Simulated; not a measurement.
**free-standing square Co monolayer, spacing 2.65 A: which magnetic order is lowest**

Wanted: the moments of free-standing square Co monolayer, spacing 2.65 A and the energy of each order that was tried.

Main program and level: unnamed code; LDA; plane-wave spin-polarised DFT, collinear, PAW, self-consistent single point; PAW set soft_1.

In doubt: warnings of the run leave room for a lower electronic state (steps 3, 4), so energies may not be the lowest and differences between runs may mislead.

## (1) Starting point

The cell holds 1 atom: 1 Co. Cell: a = 2.650 Å, b = 2.650 Å, c = 14.000 Å, α = 90.0°, β = 90.0°, γ = 90.0°. model lattice. Vacuum lies along c.

## (2) Start 1: ferro +

The density is converged from the given moments; the state reached depends on that start.

All moments start parallel, the simplest order.

input.yaml reads:

```yaml
crystal:
  lattice:
    - [2.65, 0.0, 0.0]
    - [0.0, 2.65, 0.0]
    - [0.0, 0.0, 14.0]
  atoms:
    - { symbol: Co, position: [0.0, 0.0, 0.5], spin: 2.0 }
magnetization:
  spin_polarized: true
kpoints:
  mp_grid: { grid: [12, 12, 1] }
hamiltonian:
  xc: lda
  pseudopotentials: { kind: paw, paw: { folder: soft_1 }, xc_functional: pbe }
scf:
  occupations: { method: fermi_dirac, width: 0.05 }
checkpoint:
  write: ground.run
  compress: false
  write_wavefunctions: false
  write_every: 100000
output:
  write_density: true
  write_potential: true
  elf: true
  volumetric_format: npy
```

Started as:

```bash
dft run input.yaml --threads 4 --pin off --max-ram 8192MiB --backend cpu --events-out ev --progress --plain --runs-dir out
```

Numbers of over 12 decimals in the logs are rounded to 6 here.

What it wrote:

```text
Engine: dft, x86_64-unknown-linux-gnu
Pseudopotentials: kind: paw
Pseudopotential: Co, paw, valence charge 17, recommended cutoff 420 eV (normal), soft_1/Co.paw
Functional definition: SPW92
  exchange = slater_x
  correlation = pw_c
Crystal: 1 atoms, lattice volume = 98.315 Å³
Basis set: ecut = 420 eV, 1939 PW (Γ)
Bands: 14, of which v1, the nominal top of the filled ones, is band 9 counted from 1 (8 counted from 0)
Symmetry: 16 space group operations
Space group: P4/mmm (ITA 123), of the structure as read, at distance tolerance 4.6e-5 Å
Magnetic group: BNS 123.339 (UNI 999), of the structure as read, at distance tolerance 4.6e-5 Å
k-points: 28 of 144
Non-local potential: Co, projectors of the file, l = 0: 3, l = 1: 2, l = 2: 3, l = 3: 1
PAW form: soft (Blöchl's): semilocal exchange-correlation on the pseudo side does not see the compensation charge
PAW frozen core: Co, regenerated for the run's functional, and the local potential with it (the file was generated under x = pbe(κ = 0.804, μ = 0.219515), c = pbe(β = 0.066725))
PAW one-centre angular grid: Co, 590 points (default); XC on 64 Gauss nodes
Initial density: superposition of atomic densities (neutral atoms: chi_scale 0, normalization atom)
Starting moments: Σ|m| = 2 μB on 1 of 1 site
Initial wavefunctions: pseudopotential atomic-orbital guess
Functional: x = slater, c = lda
iter 1 solved again at ethr=3.00e-3 eV; its pass at ethr=3.10e-3 eV (dr2=5.10e-1 eV) is discarded
SCF iter   1: F=—  HF=-5059.045139 eV  |F-HF|=—  |Δ(HF+E_count)|=         —  Δρ=2.89e-2 (↑2.89e-2 ↓1.41e-2)  dr2=5.08e-1  dr2_m=3.59e-1  M=2.251 μB ∫|m|=2.288 μB  β_m=0.30  ethr=3.00e-3  ⟨swp⟩=1.0  Hψ=5705  notcnv=0
Mixer restart at iter 1: flushing history
preconditioner: auto → LDOS  [metal: Δε(μ)=0.021 eV  Ē_g=7.332 eV  σ=0.050 eV  W_gap=0.10  n_scr=8 (ndim 8)  ℏωp=11.2 eV  f_vac=0.694  D(μ)=2.73/eV (n_scr^D=8)]
spin=Collinear: LDOS preconditioning applied to the charge; magnetization (m = ρ↑ − ρ↓) channel mixes plain (no charge-response kernel on spin).
SCF iter   2: F=—  HF=-5059.275340 eV  |F-HF|=—  |Δ(HF+E_count)|=   2.30e-1  Δρ=1.88e-2 (↑1.88e-2 ↓1.01e-2)  dr2=2.25e-1  dr2_m=1.66e-1  M=2.238 μB ∫|m|=2.281 μB  β_m=0.61  ethr=2.99e-3  ⟨swp⟩=2.1  Hψ=1121  notcnv=0
SCF iter   3: F=—  HF=-5059.608006 eV  |F-HF|=—  |Δ(HF+E_count)|=   3.33e-1  Δρ=6.41e-3 (↑2.35e-3 ↓6.41e-3)  dr2=4.99e-2  dr2_m=5.02e-3  M=2.127 μB ∫|m|=2.202 μB  β_m=0.61  ethr=1.32e-3  ⟨swp⟩=3.2  Hψ=1655  notcnv=0  defer=2
SCF iter   4: F=—  HF=-5059.621847 eV  |F-HF|=—  |Δ(HF+E_count)|=   1.38e-2  Δρ=2.85e-3 (↑8.95e-4 ↓2.85e-3)  dr2=6.73e-3  dr2_m=2.55e-3  M=2.128 μB ∫|m|=2.207 μB  β_m=0.80  ethr=2.94e-4  ⟨swp⟩=2.4  Hψ=1443  notcnv=0  defer=8
SCF iter   5: F=—  HF=-5059.634863 eV  |F-HF|=—  |Δ(HF+E_count)|=   1.30e-2  Δρ=1.11e-3 (↑3.88e-4 ↓1.11e-3)  dr2=1.26e-3  dr2_m=1.58e-4  M=2.087 μB ∫|m|=2.182 μB  β_m=0.87  ethr=3.96e-5  ⟨swp⟩=2.3  Hψ=1370  notcnv=0  defer=9
SCF iter   6: F=—  HF=-5059.634919 eV  |F-HF|=—  |Δ(HF+E_count)|=   5.61e-5  Δρ=1.11e-4 (↑4.04e-5 ↓1.11e-4)  dr2=5.70e-6  dr2_m=2.85e-6  M=2.084 μB ∫|m|=2.182 μB  β_m=0.93  ethr=7.41e-6  ⟨swp⟩=2.0  Hψ=1488  notcnv=0  defer=11
SCF iter   7: F=—  HF=-5059.634924 eV  |F-HF|=—  |Δ(HF+E_count)|=   5.37e-6  Δρ=1.12e-5 (↑9.95e-6 ↓1.12e-5)  dr2=1.37e-7  dr2_m=6.36e-8  M=2.083 μB ∫|m|=2.181 μB  β_m=0.97  ethr=3.35e-8  ⟨swp⟩=2.5  Hψ=1310  notcnv=0  defer=11
SCF iter   8: F=—  HF=-5059.634925 eV  |F-HF|=—  |Δ(HF+E_count)|=   2.58e-7  Δρ=5.19e-6 (↑3.90e-6 ↓5.19e-6)  dr2=1.12e-8  dr2_m=1.06e-8  M=2.083 μB ∫|m|=2.181 μB  β_m=0.91  ethr=8.05e-10  ⟨swp⟩=2.1  Hψ=1036  notcnv=0  defer=11
iter 9 did not close the SCF: its close was put off for the exchange–correlation potential of the local minority spin (scf_convergence_deferred on its scf_iter line)
SCF iter   9: F=-5059.634925 eV  HF=-5059.634925 eV  |F-HF|=2.87e-9  |Δ(HF+E_count)|=   5.02e-8  Δρ=2.52e-6 (↑5.43e-7 ↓2.52e-6)  dr2=2.86e-9  dr2_m=1.86e-9  M=2.083 μB ∫|m|=2.181 μB  β_m=0.95  ethr=6.57e-11  ⟨swp⟩=3.1  Hψ=3053  notcnv=0
SCF iter  10: F=-5059.634925 eV  HF=-5059.634925 eV  |F-HF|=5.64e-11  |Δ(HF+E_count)|=   1.78e-8  Δρ=5.87e-7 (↑1.24e-7 ↓5.87e-7)  dr2=1.65e-10  dr2_m=7.41e-11  M=2.083 μB ∫|m|=2.181 μB  ethr=1.68e-11  ⟨swp⟩=2.1  Hψ=2451  notcnv=0
SCF 1 converged in 10 iterations: F = -5059.634925 eV  dr2 = 1.65e-10
  greatest PAW one-centre occupation: 1.003 electrons in one spin orbital (limit 2), on the Co atom at site 0 (counted from 0), in its partial waves of l = 1
WARN: The output density's exchange-correlation potential varies sharply where the density is thin. Do not read a vacuum level from v_tot or v_xc, or from such a field of the output density. On a cell that repeats whose density bears no net charge and no dipole along the vacuum's axis use v_es (v_loc + v_h of the components); under efield.dipole_correction with no amplitude use v_es + v_field, which holds any externa [...]
SCF converged after 10 iterations
Magnetization: 2.0831 μB (9.5415 up, 7.4585 down)
Absolute magnetization: 2.1814 μB (∫|ρ↑−ρ↓|, with the PAW one-centre terms)
Spin contamination: 0.0406 ħ² per cell (⟨S²⟩ above its minimum at these occupations)
Per-site moments (μB) at R_I (Å): [(2.099801, 1.093125)]
Free energy (F): -5059.634925 eV
Harris-Foulkes:  -5059.634925 eV  (|F-HF|=5.64e-11)
Internal energy: -5059.611765 eV  (E = F + TS)
E sigma→0 (E₀):  -5059.623345 eV
Entropy (-TS):   -0.023160 eV (-23.160 meV/atom)
Fermi energy:    -2.284371 eV
--- Per-component energies (eV) ---
  E_band       = -587.906599
  E_kinetic    = 286.212186
  E_local      = -10300.881096  (includes V_loc(G=0)·N_el)
  E_nonlocal   = 443.172233
  E_hartree    = 4827.924410
  E_xc         = -86.239998
  E_vxc        = -111.341450  (∫ρ·V_xc dr)
  E_paw        = -1511.723006  (= ΣΔE_a)
  E_vpaw       = -560.916712  (= ΣTr[D̂ρ^β])
  E_aug_tail   = -0.000039  (compensation charges beyond the density's cutoff)
  E_ewald      = 1281.505295
  E_core_change = 0.418251  (= ΣΔE_core)
  E_smearing   = -0.023160  (= −TS)
  E_closure    = -0.000000  (closes the sum)
  Σ components = -5059.634925   (vs F -5059.634925, Δ=0.00e0)
--- Band table (eV; the first three rows and the last of 56) ---
  k-point 0 ↑: bands = [... 5 lower, -5.3137, -4.5728, -3.8193, -3.8193, -3.6581, -1.2842, 2.2371, 3.3834, ... 1 higher]
  k-point 1 ↑: bands = [... 5 lower, -5.2613, -4.5424, -3.9316, -3.8136, -3.6994, -1.0648, 2.3805, 3.5381, ... 1 higher]
  k-point 2 ↑: bands = [... 5 lower, -5.0861, -4.4545, -4.1882, -3.8102, -3.7981, -0.4766, 2.8111, 3.9989, ... 1 higher]
  k-point 27 ↓: bands = [... 5 lower, -2.7967, -2.7967, -1.9147, -1.0438, 3.6020, 3.6020, 7.1680, 8.2762, ... 1 higher]
```

Run time: 2.2 s. Hardware: 4 threads of AMD EPYC 7B13 (Zen 3), shared host; peak memory 0.42 GiB.

Reading the cycles: dr2 is the Hartree energy of the density residual (eV), the measure of convergence; HF is the Harris–Foulkes estimate of the energy, which meets the free energy F at convergence.

Site moment by atom:

```tsv
atom	site moment (μB)
Co1	2.10
```

The run ends ferromagnetic, with moments up to 2.10 μB.

Spin density in the ca plane at fractional y = 0.000, with atoms of Co within 0.2 Å of it.

Ten even steps from '0' (0.0 e/Å³) to '9' (5.8 e/Å³), each cell a mean:
```
0000000000000000000351000000000000000000
0000000000000000000000000000000000000000
0000000000000000000000000000000000000000
0000000000000000000000000000000000000000
0000000000000000000000000000000000000000
0000000000000000000000000000000000000000
0000000000000000000131000000000000000000
0000000000000000001593000000000000000000
```
Columns run along c (14.0 Å), rows up along a (2.6 Å). Atoms in or near the plane, at fractional coordinates: Co at (0.50, 0.00).

Valence density in the ca plane at fractional y = 0.000, with atoms of Co within 0.2 Å of it. It is the smooth field of the valence electrons, not physical close to the nuclei.

Values in e/Å³, 5 rows by 16 columns, each cell a mean:
```
 0  0  0  0  0  0  0  5 10  0  0  0  0  0  0  0
 0  0  0  0  0  0  0  0  1  0  0  0  0  0  0  0
 0  0  0  0  0  0  0  0  0  0  0  0  0  0  0  0
 0  0  0  0  0  0  0  1  2  0  0  0  0  0  0  0
 0  0  0  0  0  0  0  9 18  0  0  0  0  0  0  0
```
Columns run along c (14.0 Å), rows up along a (2.6 Å). Atoms in or near the plane, at fractional coordinates: Co at (0.50, 0.00).

ELF in the ca plane at fractional y = 0.000, with atoms of Co within 0.2 Å of it. It is the smooth field of the valence electrons, not physical close to the nuclei.

Ten even steps from '0' (0.00) to '9' (0.74), each cell a mean:
```
0000000000000001124785311100000000000000
0000000000000011223443221100000000000000
0000000000000011222232222100000000000000
0000000000000012334333432100000000000000
0000000000000012333223332100000000000000
0000000000000011222333222100000000000000
0000000000000001123564211100000000000000
0000000000000001124896311100000000000000
```
Columns run along c (14.0 Å), rows up along a (2.6 Å). Atoms in or near the plane, at fractional coordinates: Co at (0.50, 0.00).

## (3) Run 2 (antiferro q=(1/2,1/2,0) +−)

Wavevectors q are in fractions of the reciprocal vectors of the first cell as typed.

Now an order with opposed moments, at the same cutoff and smearing.

This order needs a doubled cell of 2 atoms.

input.yaml, the sections that differ from step 2:

```yaml
crystal:
  lattice:
    - [5.3, 0.0, 0.0]
    - [2.65, 2.65, 0.0]
    - [0.0, 0.0, 14.0]
  atoms:
    - { symbol: Co, position: [0.0, 0.0, 0.5], spin: 2.0 }
    - { symbol: Co, position: [0.5, 0.0, 0.5], spin: -2.0 }
kpoints:
  mp_grid: { grid: [6, 12, 1] }
# magnetization, hamiltonian, scf, checkpoint: as in step 2
# output: removed
```

What it wrote:

```text
[...]
Crystal: 2 atoms, lattice volume = 196.630 Å³
Basis set: ecut = 420 eV, 3847 PW (Γ)
Bands: 23, of which v1, the nominal top of the filled ones, is band 17 counted from 1 (16 counted from 0)
[... 1 set-up line as in the run before ...]
[...]
k-points: 16 of 72
[...]
Starting moments: Σ|m| = 4 μB on 2 of 2 sites
Starting magnetic order: antiferromagnet; a translation exchanges its spin sublattices: spin-degenerate at every k-point
[...]
SCF iter   1: F=—  HF=-10117.085680 eV  |F-HF|=—  |Δ(HF+E_count)|=         —  Δρ=1.72e-2 (↑1.72e-2 ↓1.72e-2)  dr2=1.45e0  dr2_m=2.08e-1  M=0.000 μB ∫|m|=4.297 μB  β_m=0.30  ethr=3.10e-3  ⟨swp⟩=7.0  Hψ=1838  notcnv=0
[...]
SCF iter  11: F=-10118.422772 eV  HF=-10118.422772 eV  |F-HF|=1.93e-10  |Δ(HF+E_count)|=  7.55e-10  Δρ=4.06e-7 (↑4.06e-7 ↓4.06e-7)  dr2=2.11e-10  dr2_m=1.35e-10  M=0.000 μB ∫|m|=3.941 μB  ethr=1.56e-11  ⟨swp⟩=1.0  Hψ=834  notcnv=0
SCF 1 converged in 11 iterations: F = -10118.422772 eV  dr2 = 2.11e-10
[...]
Symmetry: 4 space group operations
k-points: 25 of 72
[...]
Starting moments: Σ|m| = 4 μB on 2 of 2 sites; this step starts from the density that it was given
[...]
the translation (0.5, 0, 0) carries every atom to within crystal.symmetry.tolerance of an atom of its element with the starting moment reversed, but both spin channels are solved: the run starts from a saved state that isn't shown to keep it, or this solve from the single point that its walk made first
[...]
SCF iter   4: F=—  HF=-10118.434682 eV  |F-HF|=—  |Δ(HF+E_count)|=   6.11e-5  Δρ=7.99e-5 (↑4.67e-5 ↓7.99e-5)  dr2=2.41e-5  dr2_m=1.75e-6  M=0.045 μB ∫|m|=3.794 μB  ethr=2.94e-6  ⟨swp⟩=1.0  Hψ=1699  notcnv=0
this SCF's setup event announced max_iter 4: a cap that the engine derives, which gives way to 185 iterations because this look along open shells stands lower than the state that it set out from. From here on the SCF can send more iterations than it announced.
SCF iter   5: F=—  HF=-10118.434684 eV  |F-HF|=—  |Δ(HF+E_count)|=   2.02e-6  Δρ=7.89e-6 (↑4.30e-6 ↓7.89e-6)  dr2=1.40e-7  dr2_m=2.38e-8  M=0.053 μB ∫|m|=3.794 μB  ethr=9.86e-8  ⟨swp⟩=1.0  Hψ=1621  notcnv=0
[...]
SCF iter   8: F=-10118.434684 eV  HF=-10118.434684 eV  |F-HF|=9.91e-9  |Δ(HF+E_count)|=  3.27e-11  Δρ=2.72e-6 (↑1.50e-6 ↓2.72e-6)  dr2=1.12e-8  dr2_m=5.75e-9  M=0.054 μB ∫|m|=3.794 μB  ethr=3.32e-11  ⟨swp⟩=1.1  Hψ=2198  notcnv=0
SCF 2 converged in 8 iterations: F = -10118.434684 eV  dr2 = 1.12e-8
[...]
SCF iter   2: F=-10118.434684 eV  HF=-10118.434684 eV  |F-HF|=2.81e-8  |Δ(HF+E_count)|=   2.10e-9  Δρ=3.50e-6 (↑3.22e-6 ↓3.50e-6)  dr2=3.49e-8  dr2_m=1.25e-8  M=0.054 μB ∫|m|=3.794 μB  ethr=3.10e-11  ⟨swp⟩=2.8  Hψ=1726  notcnv=0
SCF 3 converged in 2 iterations: F = -10118.434684 eV  dr2 = 3.49e-8
WARN: an SCF from ferromagnetic starting moments (-2.00, -2.00 Bohr magnetons, atom by atom) was not made, by what the run has read of turns of its moments that order reads lower: the deck asks for what bars it, or types moments that do (magnetization.spin_polarized, in the input reference, names some of the keys), or the run goes by scf.lower_state_search: light, the default, which as a rule tries one only behind a  [...]
SCF converged after 2 iterations
Magnetization: 0.0539 μB (17.0270 up, 16.9730 down)
Absolute magnetization: 3.7941 μB (∫|ρ↑−ρ↓|, with the PAW one-centre terms)
[...]
Per-site moments (μB) at R_I (Å): [(1.828965, 1.093125), (-1.728930, 1.093125)]
Free energy (F): -10118.434684 eV
[...]
Internal energy: -10118.326290 eV  (E = F + TS)
E sigma→0 (E₀):  -10118.380487 eV
Entropy (-TS):   -0.108395 eV (-54.197 meV/atom)
Fermi energy:    -2.294786 eV
[...]
--- Band table (eV; the first three rows and the last of 32) ---
  k-point 0 ↑: bands = [... 13 lower, -3.8792, -2.3605, -2.3605, -2.0498, -2.0044, -1.6857, -1.1551, 2.2822, ... 2 higher]
  k-point 1 ↑: bands = [... 13 lower, -3.8631, -2.4749, -2.3644, -2.0560, -2.0432, -1.8477, -0.8927, 2.4242, ... 2 higher]
  k-point 2 ↑: bands = [... 13 lower, -3.8238, -2.6334, -2.3740, -2.3101, -2.1406, -2.0366, -0.2644, 2.0406, ... 2 higher]
  k-point 15 ↓: bands = [... 13 lower, -3.6082, -3.1937, -2.8181, -2.6153, -2.3968, -2.1895, -2.0035, 2.0771, ... 2 higher]
```

It took 22 s on 4 threads; peak memory 0.81 GiB.

Site moment by atom:

```tsv
atom	site moment (μB)
Co1	1.83
Co2	-1.73
```

The run ends antiferromagnetic, with moments up to 1.83 μB, 418 meV an atom above the first run in free energy.

## (4) Order 3, typed as antiferro q=(0,1/2,0) +−

The density is converged from the given moments; the state reached depends on that start.

This order needs a doubled cell of 2 atoms.

This run holds the same structure in another cell (a 5.300 → 2.650 Å, b 3.748 → 5.300 Å, γ 45.0 → 90.0°).

input.yaml, the sections that differ from step 3:

```yaml
crystal:
  lattice:
    - [2.65, 0.0, 0.0]
    - [0.0, 5.3, 0.0]
    - [0.0, 0.0, 14.0]
  atoms:
    - { symbol: Co, position: [0.0, 0.0, 0.5], spin: 2.0 }
    - { symbol: Co, position: [0.0, 0.5, 0.5], spin: -2.0 }
kpoints:
  mp_grid: { grid: [12, 6, 1] }
# magnetization, hamiltonian, scf, checkpoint: as in step 3
```

What it wrote:

```text
[...]
Crystal: 2 atoms, lattice volume = 196.630 Å³
Basis set: ecut = 420 eV, 3879 PW (Γ)
Bands: 23, of which v1, the nominal top of the filled ones, is band 17 counted from 1 (16 counted from 0)
Symmetry: 8 space group operations
[...]
k-points: 28 of 72
[...]
Starting moments: Σ|m| = 4 μB on 2 of 2 sites
[...]
SCF converged after 11 iterations
Magnetization: 0.0000 μB (17.0000 up, 17.0000 down)
Absolute magnetization: 4.0461 μB (∫|ρ↑−ρ↓|, with the PAW one-centre terms)
[...]
Per-site moments (μB) at R_I (Å): [(1.947488, 1.093125), (-1.947488, 1.093125)]
Free energy (F): -10118.821914 eV
[...]
Internal energy: -10118.729966 eV  (E = F + TS)
E sigma→0 (E₀):  -10118.775940 eV
Entropy (-TS):   -0.091948 eV (-45.974 meV/atom)
Fermi energy:    -2.266850 eV
[...]
```

Elapsed: 3 s, on 4 threads; peak memory 0.59 GiB.

Site moment by atom:

```tsv
atom	site moment (μB)
Co1	1.95
Co2	-1.95
```

The run ends antiferromagnetic, with moments up to 1.95 μB, 224 meV an atom above the first run in free energy.

## (5) The states side by side

Lowest of the starts tried; no proof of the ground state. Ranking, by row:

```tsv
typed order	final state	order kept	energy over the lowest (meV an atom)	energy (meV a magnetic atom)	largest moment (μB)	net moment (μB a cell)	atoms
ferro +	ferromagnetic	yes	0	0	2.1	2.083	1
antiferro q=(0,1/2,0) +-	antiferromagnetic	yes	224	224	1.947	0	2
antiferro q=(1/2,1/2,0) +-	antiferromagnetic	yes	417.6	417.6	1.829	0.054	2
```

## (6) Against a Heisenberg model

Couplings from a run on the lowest state (constrained moments), the nearest shells, then any above a tenth of the largest J:

```tsv
pair	distance (Å)	mean J (meV)	range within the shell (meV)
Co–Co	2.65	41.6	0
Co–Co	3.75	2.22	0
```

With E = −Σ J e·e over ordered pairs, summed pair by pair out to 5.30 Å, the orders cost (meV a magnetic atom):

```tsv
typed order	self-consistent	from the couplings
ferro +	0.0	0.0
antiferro q=(0,1/2,0) +-	224.0	184.2
antiferro q=(1/2,1/2,0) +-	417.6	332.8
```

## (7) Outcome

```
lowest state found                : ferromagnetic (typed ferro +)
largest site moment in that state : 2.10 μB
net moment a cell in that state   : 2.08 μB
next state                        : antiferromagnetic, 224 meV a magnetic atom higher
```

What this shows: Of the runs that finished, the ferromagnetic state from the start «ferro +» lies lowest, with moments up to 2.10 μB, 224 meV a magnetic atom below the next, an antiferromagnetic state. The couplings rank the orders as the self-consistent runs do; the largest miss is 84.8 meV, on an order at 418 meV.

**Limits.** Only free energies at a smearing of 0.05 eV are compared; with states at the Fermi level the differences shift at zero width. Only 3 distinct end states were reached, which is no proof of the ground state: further patterns and wavevectors are not in the ranking.

[Logs and program files are shortened in this print: banners, set-up blocks, solver, clock and traceback lines can be left out without a mark of their own.]

[Logs are printed without paths, hosts, clocks, repeated set-up lines and the standing remarks that a program may print on its own settings, such as how far it seeks lower states.]

[Hosts, paths, dates, database ids (printed as entryN), source tags and the programs' standing remarks are cut or masked in the printed files.]

[Where a cell is said to come from a database of computed structures, the database is the Materials Project.]
